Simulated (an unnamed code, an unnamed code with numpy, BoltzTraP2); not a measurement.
# Carriers in GeCl2 (invented, CdI2 type), part 3 of 3

Aim: where do the bands of GeCl2 (invented, CdI2 type) have their extrema, how heavy are electrons and holes, and what Seebeck coefficient follows?

unnamed code; DFT PBEsol, scalar-relativistic, plane waves, PAW.

So far, gap on the ground-state mesh (eV): step 2 (a first look on a coarse mesh) 2.37; step 3 (rough relaxation) 2.35; step 5 (tighter thresholds) 2.35; step 9 (curvature at the band edges) 2.35.

### Step 11. The same bands in BoltzTraP2

BoltzTraP2 reads the same dense bands, as an independent check.

This step: DFT PBEsol, scalar-relativistic, plane waves, PAW; rigid bands, constant relaxation time (BoltzTraP2 26.3.1).

Command:

```sh
> btp2 -vv -n 2 interpolate -m 5 -e -0.11 -E 0.11 boltztrap.boltztrap
> btp2 -vv -n 2 integrate interpolation.bt2 200:900:200
```

Wall time 4.1 s (2 threads of Arm Neoverse V2, shared host); peak memory 0.51 GiB; 4.3 s of CPU time.

Resolved: 1.6 or more steps of the interpolation mesh to the thermal or Fermi wavevector, and some 400 points in the thermal shell; interpolated between the rows of .condtens and .halltens to the stated doping; y agrees with x. Transport, by row, the first 40 of 48 rows:

```
T (K)  doping (cm^-3, + holes)  mu - E_VBM (eV)  S x (uV/K)  S z (uV/K)  sigma/tau x (1/(Ω m s))  sigma/tau z (1/(Ω m s))  kappa_e/tau x (W/(m K s))  kappa_e/tau z (W/(m K s))  R_H xyz, B along z (cm³/C)  resolved by the mesh
  200                 -1.00e21            2.768       -11.5        -0.8                  4.98e19                  8.78e17                    2.90e14                    4.09e12                    -0.00675                    no
  200                 -3.00e20            2.535       -27.7         3.3                  1.99e19                  7.85e17                    1.00e14                    3.55e12                     -0.0216                    no
  200                 -1.00e20            2.448       -74.2       -46.6                  7.08e18                  5.88e17                    3.75e13                    2.18e12                     -0.0653                    no
  200                 -3.00e19            2.391      -140.4      -111.7                  2.29e18                  2.32e17                    9.59e12                    8.48e11                      -0.209                    no
  200                 -1.00e19             2.36      -209.4      -197.2                  7.81e17                  8.42e16                    3.30e12                    2.66e11                      -0.623                    no
  200                 -1.00e18            2.314      -400.3      -389.5                  7.96e16                  8.61e15                    3.00e11                    2.74e10                       -6.16                    no
  200                  1.00e18           0.0683       560.2       547.3                  2.11e16                  1.35e16                    8.85e10                    4.98e10                        4.82                   yes
  200                  1.00e19           0.0275       363.2         351                  2.12e17                  1.34e17                    9.01e11                    4.97e11                       0.477                   yes
  200                  3.00e19           0.0062       271.7       260.7                  6.35e17                  3.98e17                    2.78e12                    1.49e12                       0.156                   yes
  200                  1.00e20          -0.0218       181.6       169.3                  2.07e18                  1.27e18                    9.91e12                    4.97e12                      0.0442                    no
  200                  3.00e20          -0.0581       123.6       101.5                  5.95e18                  3.44e18                    3.22e13                    1.46e13                      0.0118                    no
  200                  1.00e21          -0.1132       107.2        64.9                  1.85e19                  8.13e18                    1.17e14                    4.13e13                     0.00147                   yes
  400                 -1.00e21            2.766       -21.7       -11.6                  5.38e19                  8.66e17                    5.18e14                    9.10e12                    -0.00617                   yes
  400                 -3.00e20            2.532       -71.8         -15                  2.03e19                  7.42e17                    1.72e14                    5.93e12                     -0.0208                    no
  400                 -1.00e20            2.435      -136.6       -82.7                  7.23e18                  4.76e17                    5.89e13                    2.73e12                     -0.0624                    no
  400                 -3.00e19            2.368      -219.5      -174.8                  2.23e18                  1.83e17                    1.78e13                    9.46e11                      -0.208                   yes
  400                 -1.00e19            2.322      -306.6      -265.6                  7.52e17                  6.56e16                    5.91e12                    3.25e11                      -0.624                   yes
  400                 -1.00e18            2.238      -501.3      -462.2                  7.56e16                  6.78e15                    5.88e11                    3.28e10                       -6.23                    no
  400                  1.00e18           0.1822       720.3       665.8                  1.91e16                  9.60e15                    2.20e11                    7.01e10                        2.82                   yes
  400                  1.00e19           0.1024         523       468.2                  1.91e17                  9.55e16                    2.20e12                    7.00e11                       0.279                   yes
  400                  3.00e19           0.0636       430.6       375.3                  5.72e17                  2.84e17                    6.59e12                    2.09e12                      0.0908                   yes
  400                  1.00e20           0.0192       334.5       277.3                  1.89e18                  9.11e17                    2.16e13                    6.79e12                       0.025                   yes
  400                  3.00e20          -0.0259       258.5       197.3                  5.54e18                  2.48e18                    6.15e13                    1.90e13                      0.0065                   yes
  400                  1.00e21          -0.0837       194.8       130.8                  1.76e19                  6.42e18                    1.67e14                    4.99e13                     6.83e-4                   yes
  600                 -1.00e21            2.763       -33.1       -30.1                  5.33e19                  8.95e17                    7.08e14                    1.75e13                     -0.0061                   yes
  600                 -3.00e20            2.525       -99.4       -36.3                  1.98e19                  6.85e17                    2.27e14                    7.20e12                     -0.0208                   yes
  600                 -1.00e20            2.415      -176.3        -113                  7.02e18                  3.87e17                    7.66e13                    2.84e12                     -0.0624                    no
  600                 -3.00e19            2.333      -269.8      -211.2                  2.16e18                  1.43e17                    2.33e13                    9.19e11                      -0.208                   yes
  600                 -1.00e19            2.269      -360.9      -304.2                  7.24e17                  5.06e16                    7.77e12                    3.13e11                      -0.625                   yes
  600                 -1.00e18            2.147      -557.6      -501.8                  7.27e16                  5.20e15                    7.78e11                    3.16e10                       -6.25                   yes
  600                  1.00e18           0.3244       811.9       745.5                  1.71e16                  6.37e15                    2.03e11                    5.71e10                        0.81                   yes
  600                  1.00e19           0.2051       613.8       547.4                  1.71e17                  6.35e16                    2.02e12                    5.70e11                      0.0794                   yes
  600                  3.00e19            0.148       519.9       453.5                  5.12e17                  1.89e17                    6.04e12                    1.70e12                      0.0254                   yes
  600                  1.00e20           0.0844       418.4       352.3                  1.70e18                  6.18e17                    1.97e13                    5.55e12                     0.00649                   yes
  600                  3.00e20           0.0241       329.5       264.2                  5.03e18                  1.75e18                    5.60e13                    1.57e13                      0.0012                   yes
  600                  1.00e21          -0.0479       239.3         178                  1.62e19                  4.97e18                    1.60e14                    4.39e13                    -3.90e-4                   yes
  800                 -1.00e21            2.757       -45.3       -66.2                  5.20e19                  9.65e17                    8.74e14                    3.33e13                    -0.00609                   yes
  800                 -3.00e20            2.514      -121.3       -59.7                  1.93e19                  6.27e17                    2.72e14                    9.00e12                     -0.0208                   yes
  800                 -1.00e20             2.39      -204.8      -139.1                  6.79e18                  3.21e17                    9.08e13                    3.12e12                     -0.0626                   yes
  800                 -3.00e19            2.289      -302.9      -238.9                  2.08e18                  1.14e17                    2.74e13                    9.61e11                      -0.209                   yes
```

Where its mesh resolves the carriers it lies within 1 µV/K of the own sums, in the mean over directions.

### Step 12. Transport again, with the gap or the interpolation changed

Another number of star functions tests whether the interpolation has settled.

This step: DFT PBEsol, scalar-relativistic, plane waves, PAW (unnamed code with numpy post-processing).

This step gave:

* electron density-of-states mass at 300 K: 0.733 m_e, all valleys; rough where light

Mean of the diagonal. The Seebeck coefficient by n-type doping:

```
n-type doping (cm^-3)  300 K (μV/K)  600 K (μV/K)  900 K (μV/K)
               1.0e17          -648          -737          -784
               1.0e18          -450          -539          -586
               3.0e18          -357          -445          -491
               1.0e19          -257          -342          -388
               3.0e19             -          -250          -294
               1.0e20             -          -155          -195
               3.0e20         -39.5         -78.5          -112
               1.0e21           -13         -32.1         -64.2
```

Mean of the diagonal. Table of Seebeck coefficient by p-type doping:

```
p-type doping (cm^-3)  300 K (μV/K)  600 K (μV/K)  900 K (μV/K)
               1.0e17           833           988          1041
               1.0e18           635           790           843
               3.0e18           540           696           748
               1.0e19           438           592           644
               3.0e19           346           498           550
               1.0e20           252           397           447
               3.0e20           183           308           353
               1.0e21           139           219           253
```

Settings: bands on 18×18×10 points, 389 star functions (1 a point), sums on 55×55×28; no shift of the gap.

For p-type 1e18 cm⁻³ at 900 K the Seebeck coefficient goes from 843 to 843 µV/K.

### Step 13. Outcome

| Property | Result |
| --- | --- |
| gap | 2.349 eV, indirect |
| valence-band maximum | H |
| conduction-band minimum | A |
| electron masses (mₑ) | 0.345, 0.345, 2.73 |
| hole masses (mₑ) | 1.25, 1.25, 1.73 |
| hole valleys | 2 |
| Seebeck coefficient at 300 K, n-type 1e19 cm⁻³ (x, y, z) | -266, -266, -238 µV/K |
| Seebeck coefficient at 300 K, p-type 1e19 cm⁻³ (x, y, z) | 449, 449, 414 µV/K |

**Reading.** GeCl2 (invented, CdI2 type) has an indirect gap of 2.35 eV at this level, from H to A, with conductivity masses of 0.49 mₑ (from the curvature) for electrons and 1.4 mₑ for holes. The conduction valley is strongly anisotropic: its heaviest mass is 7.9 times its lightest. At 1e20 cm⁻³ and 300 K the power factor over τ is larger for holes, by a factor of 1.9; equal relaxation times are assumed, which favours heavy bands. BoltzTraP2 and the finer own interpolation differ by 0 µV/K in the median over 11 shared points, 0 at most. Between 1e17 and 1e18 cm⁻³ the Seebeck coefficient of holes falls by 198 µV/K, the (k/e) ln 10 = 198 µV/K a decade of a non-degenerate gas. At 300 K and 1e18 cm⁻³ the holes give a Lorenz number of 2.57e-8 V²/K², against 1.86e-8 for one parabolic band: non-parabolic or further bands raise it, and so does an edge that the interpolation resolves poorly, so the value is rough. Semilocal functionals usually give gaps that are too small, and light masses that are too light along with them. Spin–orbit coupling is left out, which can shift and split bands of the heavier elements. The structure was built on a prototype and is not known to exist; its stability against other structures was not tested. If the crystal is layered, the relaxed spacing and all that follows from it lack the dispersion forces that bind the layers.

[Launcher and loader lines and one remark on files are left out of these logs.]

[Logs are printed without paths, hosts, clocks, repeated set-up lines and the standing remarks that a program may print on its own settings, such as how far it seeks lower states.]

[Hosts, paths, dates, database ids (printed as entryN), source tags and the programs' standing remarks are cut or masked in the printed files.]
